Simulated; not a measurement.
# Phonons of AgIr in the L10 ordering, part 2 of 3

Question: is the lattice of AgIr in the L10 ordering stable, and if so, what are its coupling constant and resistivity?

DFT PBE, scalar-relativistic, plane waves, PAW.

So far. Step 2 (Relaxing cell and atoms): The largest force is now zero by symmetry and the largest stress component 0.0063 GPa. Step 3 (Tight relaxation): The largest force is now zero by symmetry and the largest stress component 0.0091 GPa, small enough for phonons. The relaxed cell has a = 2.697, c = 4.412 Å (conventional setting).

The structure was built from a prototype and need not be the compound's stable phase.

## 4. Phonons: q 2×2×1, k 6×6×4

Couplings are defined for a stable lattice alone, so phonons come first.

Input file input.yaml:

```yaml
crystal:
  lattice:
    - [2.6965505477, 0.0, 0.0]
    - [0.0, 2.6965505477, 0.0]
    - [0.0, 0.0, 4.4121096943]
  atoms:
    - { symbol: Ag, position: [0.0, 0.0, 0.0] }
    - { symbol: Ir, position: [0.5, 0.5, 0.5] }
kpoints:
  mp_grid: { grid: [6, 6, 4] }
hamiltonian:
  xc: pbe
scf:
  occupations: { method: methfessel_paxton, width: 0.2 }
output:
  eigenvalues: true
phonons:
  method: dfpt
  qmesh: [2, 2, 1]
  temperatures: { t_max: 1000, t_step: 50 }
  qpath:
    path:
      - [[0.0, 0.0, 0.0], [0.0, 0.5, 0.0], [0.5, 0.5, 0.0], [0.0, 0.0, 0.0], [0.0, 0.0, 0.5], [0.0, 0.5, 0.5], [0.5, 0.5, 0.5], [0.0, 0.0, 0.5]]
      - [[0.0, 0.5, 0.0], [0.0, 0.5, 0.5]]
      - [[0.5, 0.5, 0.0], [0.5, 0.5, 0.5]]
    npoints: 10
```

Launch:

```sh
dft run input.yaml --threads 4 --pin off --max-ram 8192MiB --backend cpu --events-out ev --progress --plain --runs-dir out
```

Numbers of over 12 decimals in the logs are rounded to 6 here.

Output:

```text
[...]
Crystal: 2 atoms, lattice volume = 32.082 Å³
Basis set: ecut = 420 eV, 635 PW (Γ), exchange–correlation on 40×40×60 points (8 copies of the dense FFT grid, shifted against one another)
Bands: 22, of which v1, the nominal top of the filled ones, is band 18 counted from 1 (17 counted from 0)
Symmetry: 16 space group operations
k-points: 30 of 144
[...]
SCF iter   1: F=—  HF=-19524.666758 eV  |F-HF|=—  |Δ(HF+E_count)|=         —  Δρ=8.39e-3  dr2=1.23e-2  ethr=1.77e-3  ⟨swp⟩=4.0  Hψ=2395  notcnv=0
[...]
SCF iter   9: F=-19524.665427 eV  HF=-19524.665427 eV  |F-HF|=7.28e-12  |Δ(HF+E_count)|=  2.91e-11  S|Δr|=    0.00e0  Δρ=1.34e-7  dr2=6.77e-12  ethr=1.00e-12  ⟨swp⟩=4.4  Hψ=2870  notcnv=0
SCF 1 converged in 9 iterations: F = -19524.665427 eV  dr2 = 6.77e-12
[...]
phonons: the bands overlap, so this run is a metal and interpolates without the dipole-dipole term. If the crystal is really an insulator or semiconductor, its LO-TO splitting is missing
NSCF: frozen V_eff on 30 k-points
[...]
DFPT response loops at q = (0, 0, 0) (fractional): preconditioner auto → Kerker (q_TF=auto, 2.781 Å⁻¹) (partly filled bands, converged f_vac=0.000); β = 1.00, the filter's whole step (`scf.mixing.beta` (0.50) is not read by the response loops under this deck's `scf.mixing.preconditioner`; to damp them name `kerker` or `kerker_dos`, under which they read `scf.mixing.beta`, and type it under 1.00, their step now; both keys bind the ground state too); Broyden in place of MSR1
[...]
SCF converged after 9 iterations
Stability not checked: this state was not tested for a lower state beside it, because cold or Methfessel-Paxton smearing, or corrected tetrahedra, fill the levels in a way that the test cannot read (fill_not_monotonic; see scf.lower_state_search)
Free energy (F): -19524.665427 eV
[...]
Internal energy: -19524.674085 eV  (E = F + TS)
E sigma→0 (E₀):  -19524.667592 eV
Entropy (-TS):   0.008658 eV (4.329 meV/atom)
Fermi energy:    19.960601 eV
Step filling:    the computed levels leave a gap of 0.0037 eV = 0.0 smearing widths at the electron count; against every level under it full and every level over it empty, smearing changes F+E_penalty+E_count by +2.167 meV and its σ→0 estimate by +2.17e-3 meV
[...]
--- Band table (eV; the first three rows and the last of 30) ---
  k-point 0: bands = [... 14 lower, 17.0243, 17.0366, 20.3115, 20.3115, 20.4281, 21.1292, 26.3941, 33.1508]
  k-point 1: bands = [... 14 lower, 16.5812, 17.0329, 18.5447, 19.9924, 19.9924, 21.1121, 29.4038, 34.2915]
  k-point 2: bands = [... 14 lower, 16.3800, 17.0416, 17.3808, 19.6661, 19.6661, 21.0951, 33.3829, 35.4692]
  k-point 29: bands = [... 14 lower, 16.6615, 17.8987, 19.1955, 22.7950, 27.2168, 27.2168, 27.8353, 27.8353]
--- Phonons (Γ-DFPT): 4 representative perturbations + reference (Σ response iterations 12) ---
  ASR residual: 6.521e-5 → 0.000e0 eV/Å²; symmetrization residual: 1.507e-5 eV/Å²
  ASR residual per site (eV/Å²): 4.03e-5 6.52e-5
  Γ frequencies (cm⁻¹): 0.00 0.00 0.00 108.86 108.86 174.81
--- Phonons (arbitrary-q DFPT): 3 irreducible q on the 2×2×1 mesh ---
  q = [0.0000, 0.0000, 0.0000] (star 1, of the zone-centre solve; hermiticity 3.88e-6, symmetrization 7.05e-13): -0.00 0.00 0.00 108.86 108.86 174.81
  q = [0.0000, -0.5000, 0.0000] (star 2, 6 solved perturbations on 48 of 144 k-point pairs; hermiticity 6.82e-8, symmetrization 4.52e-8): 44.13 74.24 85.19 114.83 129.19 220.75
  q = [-0.5000, -0.5000, 0.0000] (star 1, 4 solved perturbations in 156 linear systems a pass and spin channel, the states on 48 of 144 k-point pairs; hermiticity 1.23e-6, symmetrization 1.90e-13): -67.34 -67.34 117.16 181.47 215.35 215.35
  sum rule: each row above includes the acoustic sum rule's correction from the zone centre's row sums; it moved no ω² by more than (0.32 cm⁻¹)²
  mesh force constants: q→R imaginary residual 1.32e-40; ASR residual 6.521e-5 → 0.000e0 eV/Å²; symmetrization residual 5.329e-15 eV/Å²
  interpolated dispersion: 93 rows × 6 modes
  density of states and harmonic sums: on the 24×24×14 q-mesh, interpolated from the force constants of a 2×2×1 supercell (no non-analytic term)
  largest difference from the sums on the solved wave vectors: F 1.94e-1 eV, S 2.65e-4 and C_V 7.13e-5 eV/K
  zero-point energy: 0.040516 eV/cell   skipped modes (ω ≤ 0): 340, of them read as no rigid motion or as one in doubt: 337 (4.241e-1 modes/cell left out, lowest -67.34 cm⁻¹)   left out of the sums: 7.07e-2 of the cell's modes: C_V's classical limit lies that fraction below 3 k_B per atom; for a crystal, a wire or a layer, F and S can be off by more, and a phonons.interpolated_qmesh denser along its periods is the remedy for the sampling
```

It took 11 s on 4 threads of Intel Xeon Platinum 8559C (Emerald Rapids), shared host; peak memory 0.54 GiB.

In the SCF lines HF is the Harris–Foulkes energy and dr2 the Hartree energy of the density residual, in eV; the loop may stop once dr2 is under the threshold and the program's other checks hold. Hψ counts applications of the Hamiltonian.

Numbers from this step:

- share of imaginary modes in the plain interpolation between solved wavevectors: 0.0698
- highest frequency, solved or plainly interpolated: 220.8 cm⁻¹

Solved on the 2×2×1 mesh alone; all other wavevectors are interpolated, and an axis with one point has no dispersion of its own. The phonon branches at the labelled points (cm⁻¹):

```
    point  branch 1  branch 2  branch 3  branch 4  branch 5  branch 6
        Γ         0         0         0       109       109       175
  halfway        21        66        71        96       161       170
        X        44        74        85       115       129       221
  halfway       -36        29       123       152       163       218
        M       -67       -67       117       182       215       215
  halfway        30        50        99       156       164       168
        Γ         0         0         0       109       109       175
  halfway        40        40        64       101       101       163
        Z        65        65        87        87       105       140
  halfway        56        76        81       110       135       168
        R        44        74        85       115       129       221
  halfway       -28        43       123       152       160       217
        A       -60       -60       117       182       213       213
  halfway        50        50       129       133       164       164
        Z        65        65        87        87       105       140
jump to X        44        74        85       115       129       221
  halfway        44        74        85       115       129       221
        R        44        74        85       115       129       221
jump to M       -67       -67       117       182       215       215
  halfway       -64       -64       117       182       214       214
        A       -60       -60       117       182       213       213
```

The phonon branches as a text plot (rows in cm⁻¹):

```
    215 |     *********                 *********        ********
    203 |    *      *  **              *      *  *
    191 |               *                         *
    179 |*         ****  *    **             ****  *         ****
    167 | ***     **   ** * **  *     *      *   *  *
    155 |  *      *      ***     *          *     *
    143 |    *             *      ****             * * **
    131 |     ****          *        *******       ****  ****
    119 | *    ***********   *         ************  *   ********
    107 |**   * *             *** *****               ***
     95 |  ***            *      * *      *             *
     83 |    ***           *      *********              ****
     71 |   * ***                * **** ** *           ******
     59 |  *     *         **     * ***              **
     47 |     **          *  *  **     ***  *       *    ****
     35 | *  *  * *      *****  *         *        *
     23 |** *    *            *            *
     11 |***                   *             *
     -1 |*
    -13 |                *
    -25 |          *                        *     *
    -37 |         *     *                    *
    -49 |          *   *                      *  *
    -61 |           ****                       **            ****
         Γ     X     M         Γ   Z     R     A        Z|X R|M A
```

Lowest modes at the softest wavevector of the mesh. The modes at q = (0.500, 0.500, 0.000) (shares of kinetic energy by element, %) (negative means imaginary):

```csv
mode,frequency (cm⁻¹),Ag %,Ir %
1,-67.3,2,98
2,-67.3,2,98
3,117.2,100,0
4,181.5,0,100
5,215.4,98,2
6,215.4,98,2
```

Displacements in mode 1 (-67.3 cm⁻¹), the largest set to 1, in the home cell:
```
Ag1  0.11 -0.19  0.00
Ir2 -1.00  0.56  0.00
```

Displacements in mode 5 (215.4 cm⁻¹), the largest set to 1, in the home cell:
```
Ag1  0.00  1.00  0.00
Ir2 -0.11  0.00  0.00
```

Among the solved wavevectors the lowest mode, translations apart, is -67.3 cm⁻¹, imaginary.

## 5. Phonons: q 3×3×2, k 9×9×6

An imaginary mode on so few k-points may come from the sampling, so the phonons are repeated with another q and k mesh.

Changes to input.yaml since step 4:

```diff
@@ -9,3 +9,3 @@
 kpoints:
-  mp_grid: { grid: [6, 6, 4] }
+  mp_grid: { grid: [9, 9, 6] }
 hamiltonian:
@@ -18,3 +18,3 @@
   method: dfpt
-  qmesh: [2, 2, 1]
+  qmesh: [3, 3, 2]
   temperatures: { t_max: 1000, t_step: 50 }
```

Output:

```text
[...]
Crystal: 2 atoms, lattice volume = 32.082 Å³
Basis set: ecut = 420 eV, 635 PW (Γ), exchange–correlation on 40×40×60 points (8 copies of the dense FFT grid, shifted against one another)
Bands: 22, of which v1, the nominal top of the filled ones, is band 18 counted from 1 (17 counted from 0)
Symmetry: 16 space group operations
k-points: 60 of 486
[...]
SCF iter   1: F=—  HF=-19524.710024 eV  |F-HF|=—  |Δ(HF+E_count)|=         —  Δρ=5.97e-3  dr2=1.49e-2  ethr=1.77e-3  ⟨swp⟩=4.1  Hψ=4780  notcnv=0
[...]
SCF iter  10: F=-19524.708028 eV  HF=-19524.708028 eV  |F-HF|=0.00e0  |Δ(HF+E_count)|=    0.00e0  S|Δr|=    0.00e0  Δρ=6.65e-8  dr2=1.56e-12  ethr=1.00e-12  ⟨swp⟩=5.2  Hψ=5394  notcnv=0
SCF 1 converged in 10 iterations: F = -19524.708028 eV  dr2 = 1.56e-12
[...]
SCF iter   1: F=—  HF=-19524.708028 eV  |F-HF|=—  |Δ(HF+E_count)|=         —  Δρ=2.89e-7  dr2=2.37e-11  ethr=6.98e-9  ⟨swp⟩=3.5  Hψ=8998  notcnv=0
eigensolver tolerance schedule: the retry pair's looser diagonalisation over-reported the residual by 106195.41 of it (diagonalisation noise at 0.31 of the residual, at the tolerance the schedule requests for it); recorded, not acted on — ethr = c·dr2/N_el stays at c = 1.0e-1
[...]
SCF iter   2: F=—  HF=-19524.708028 eV  |F-HF|=—  |Δ(HF+E_count)|=   3.14e-9  S|Δr|=    0.00e0  Δρ=1.88e-7  dr2=1.23e-11  ethr=1.00e-12  ⟨swp⟩=2.7  Hψ=2783  notcnv=0
SCF iter   3: F=-19524.708028 eV  HF=-19524.708028 eV  |F-HF|=3.64e-12  |Δ(HF+E_count)|=  3.64e-12  S|Δr|=    0.00e0  Δρ=1.13e-7  dr2=4.03e-12  ethr=1.00e-12  ⟨swp⟩=3.2  Hψ=3257  notcnv=0
SCF 2 converged in 3 iterations: F = -19524.708028 eV  dr2 = 4.03e-12
[...]
SCF converged after 10 iterations
[...]
Free energy (F): -19524.708028 eV
[...]
Internal energy: -19524.701447 eV  (E = F + TS)
E sigma→0 (E₀):  -19524.706383 eV
Entropy (-TS):   -0.006582 eV (-3.291 meV/atom)
Fermi energy:    20.041631 eV
[...]
--- Band table (eV; the first three rows and the last of 60) ---
  k-point 0: bands = [... 14 lower, 17.0298, 17.0445, 20.3342, 20.3342, 20.4422, 21.1024, 26.4090, 33.1543]
  k-point 1: bands = [... 14 lower, 16.8422, 17.0341, 19.3779, 20.1752, 20.1752, 21.0939, 27.9623, 33.6778]
  k-point 2: bands = [... 14 lower, 16.3094, 17.0428, 17.9150, 19.8541, 19.8541, 21.0768, 31.0009, 35.0930]
  k-point 59: bands = [... 14 lower, 16.8492, 17.8559, 19.2657, 22.1808, 25.7704, 26.2843, 27.8361, 28.1067]
[...]
ASR residual: 8.610e-5 → 0.000e0 eV/Å²; symmetrization residual: 2.390e-5 eV/Å²
  ASR residual per site (eV/Å²): 8.61e-5 8.89e-6
  Γ frequencies (cm⁻¹): 0.00 0.00 0.00 102.03 102.03 177.56
--- Phonons (arbitrary-q DFPT): 6 irreducible q on the 3×3×2 mesh ---
[...]
interpolated dispersion: 93 rows × 6 modes
[...]
```

Run time: 70 s. Hardware: 4 threads; peak memory 0.96 GiB; 4.3 min of CPU time.

This step gave:

* zero point energy: 0.03922 eV/cell
* share of imaginary modes in the plain interpolation between solved wavevectors: 3.00e-4
* highest frequency, solved or plainly interpolated: 223.1 cm⁻¹
* Debye temperature (second moment): 223 K

Solved on the 3×3×2 mesh alone; all other wavevectors are interpolated. Phonon branches along the path, in cm⁻¹:

| point | branch 1 | branch 2 | branch 3 | branch 4 | branch 5 | branch 6 |
| --- | --- | --- | --- | --- | --- | --- |
| Γ | 0 | 0 | 0 | 102 | 102 | 178 |
| halfway | 7 | 47 | 79 | 89 | 157 | 165 |
| X | 31 | 66 | 74 | 95 | 128 | 218 |
| halfway | 54 | 75 | 78 | 122 | 160 | 215 |
| M | 69 | 69 | 76 | 116 | 212 | 212 |
| halfway | 29 | 59 | 88 | 142 | 160 | 164 |
| Γ | 0 | 0 | 0 | 102 | 102 | 178 |
| halfway | 32 | 32 | 66 | 93 | 93 | 167 |
| Z | 55 | 55 | 76 | 76 | 105 | 147 |
| halfway | 42 | 53 | 69 | 87 | 155 | 170 |
| R | 14 | 51 | 62 | 81 | 164 | 223 |
| halfway | 47 | 68 | 70 | 149 | 155 | 216 |
| A | 56 | 82 | 82 | 121 | 210 | 210 |
| halfway | 16 | 67 | 77 | 155 | 157 | 168 |
| Z | 55 | 55 | 76 | 76 | 105 | 147 |
| jump to X | 31 | 66 | 74 | 95 | 128 | 218 |
| halfway | 42 | 58 | 64 | 78 | 152 | 220 |
| R | 14 | 51 | 62 | 81 | 164 | 223 |
| jump to M | 69 | 69 | 76 | 116 | 212 | 212 |
| halfway | 67 | 76 | 76 | 119 | 211 | 211 |
| A | 56 | 82 | 82 | 121 | 210 | 210 |

The phonon branches as a text plot (rows in cm⁻¹):

```
    218 |     ******                    ******           ****
    209 |           ****                      ***            ****
    199 |    *      *  **              *      *  *
    190 |               *                         *
    180 |*         *     *    **                   *
    171 | *                  *  *     *      *     **
    161 |  **     *       * *    *     *****        *       *
    152 |                  *      *****     *      ******  *
    142 |  * *            **                 *    *       *
    133 |     **         *                    *  *   **  *
    123 |       ****   **   *                  **      *       **
    114 | *         ***      *      *      *          *      **
    104 |**     *             **  **                    *
     95 |  *  **                *                      * *
     85 |   **   *      ****     *  *******    *      * *   *   *
     76 |  **************   *    *****    ** ***** *** ***** ***
     66 |    ***    ***  *            ****  **   ******* *******
     56 |         **   *  *  *  * ******  ** **** *     *       *
     47 | * *    *      *  *         *  **  *          *   **
     37 |  *    *        *  *    *    *            *      *
     28 |*    **          ** ** *      *   *          *  *
     18 | *  *              ****        * *         *       *
      9 |*  *                 **         *           *
     -1 |***
         Γ     X     M         Γ   Z     R     A        Z|X R|M A
```

Lowest modes at the softest wavevector of the mesh. The modes at q = (0.333, 0.000, 0.000) (shares of kinetic energy by element, %):

```csv
mode,frequency (cm⁻¹),Ag %,Ir %
1,17.4,23,77
2,59.8,20,80
3,79.7,77,23
4,87.6,0,100
5,144.1,80,20
6,193.0,100,0
```

Displacements in mode 1 (17.4 cm⁻¹), the largest set to 1, in the home cell (x, y, z of the real part, then of the imaginary part):
```
Ag1  0.00  0.52  0.00  0.00 -0.50  0.00
Ir2  0.00  0.96  0.00  0.00  0.27  0.00
```

Displacements in mode 4 (87.6 cm⁻¹), the largest set to 1, in the home cell (x, y, z of the real part, then of the imaginary part):
```
Ag1  0.02  0.00  0.00 -0.04  0.00  0.00
Ir2  1.00  0.00  0.00  0.00  0.00  0.00
```

The modes has structure finer than the step of the table below, so its rows give means over 10 cm⁻¹, whole bins alone (the curve runs from -15.3 to 239 cm⁻¹). Peaks (cm⁻¹: height): Ag 79.1: 0.0141, 138.3: 0.0278, 154.3: 0.0469, 211.9: 0.0333; Ir 74.3: 0.0616, 154.3: 0.0117.

Phonopy on the run's constants, 21x21x13 mesh, Gaussian sigma 2.0 cm⁻¹. Modes against wavenumber; means over each step; values in 1/cm⁻¹/cell:

| wavenumber (cm⁻¹) | Ag | Ir |
| --- | --- | --- |
| -10 | 3.4e-5 | 6.5e-5 |
| 0 | 9.9e-5 | 1.9e-4 |
| 10 | 7.1e-4 | 0.00270 |
| 20 | 0.00318 | 0.0171 |
| 30 | 0.00493 | 0.0270 |
| 40 | 0.00460 | 0.0254 |
| 50 | 0.00511 | 0.0293 |
| 60 | 0.00763 | 0.0373 |
| 70 | 0.0127 | 0.0500 |
| 80 | 0.0128 | 0.0535 |
| 90 | 0.0108 | 0.0224 |
| 100 | 0.0108 | 0.00432 |
| 110 | 0.00984 | 0.00169 |
| 120 | 0.0167 | 0.00148 |
| 130 | 0.0195 | 0.00229 |
| 140 | 0.0246 | 0.00456 |
| 150 | 0.0309 | 0.00838 |
| 160 | 0.0267 | 0.00760 |
| 170 | 0.0135 | 0.00214 |
| 180 | 0.0117 | 6.7e-4 |
| 190 | 0.0142 | 4.0e-4 |
| 200 | 0.0169 | 4.4e-4 |
| 210 | 0.0292 | 6.4e-4 |
| 220 | 0.0126 | 3.4e-4 |
| 230 | 1.0e-4 | 4.7e-6 |

No LO-TO term; unit eigenvectors of the mass-weighted matrix. Modes at Γ, with each element's share of the kinetic energy:

```
mode  frequency (cm⁻¹)  symmetry  Ag %  Ir %
   1               0.0   unnamed    36    64
   2               0.0   unnamed    36    64
   3               0.0   unnamed    36    64
   4             102.0        Eu    64    36
   5             102.0        Eu    64    36
   6             177.6       A2u    64    36
```

Displacements in mode 4 (102.0 cm⁻¹), the largest set to 1:
```
Ag1  0.00  1.00  0.00
Ir2  0.00 -0.56  0.00
```

Displacements in mode 6 (177.6 cm⁻¹), the largest set to 1:
```
Ag1  0.00  0.00  1.00
Ir2  0.00  0.00 -0.56
```

Among the solved wavevectors the lowest mode, translations apart, is 17.4 cm⁻¹, so these are real on this k mesh. This mesh lacks the wavevector at which the coarser one was unstable.

(Continued in part 3 of 3.)

[Logs are printed without paths, hosts, clocks, repeated set-up lines and the standing remarks that a program may print on its own settings, such as how far it seeks lower states.]

[Hosts, paths, dates, database ids (printed as entryN), source tags and the programs' standing remarks are cut or masked in the printed files.]
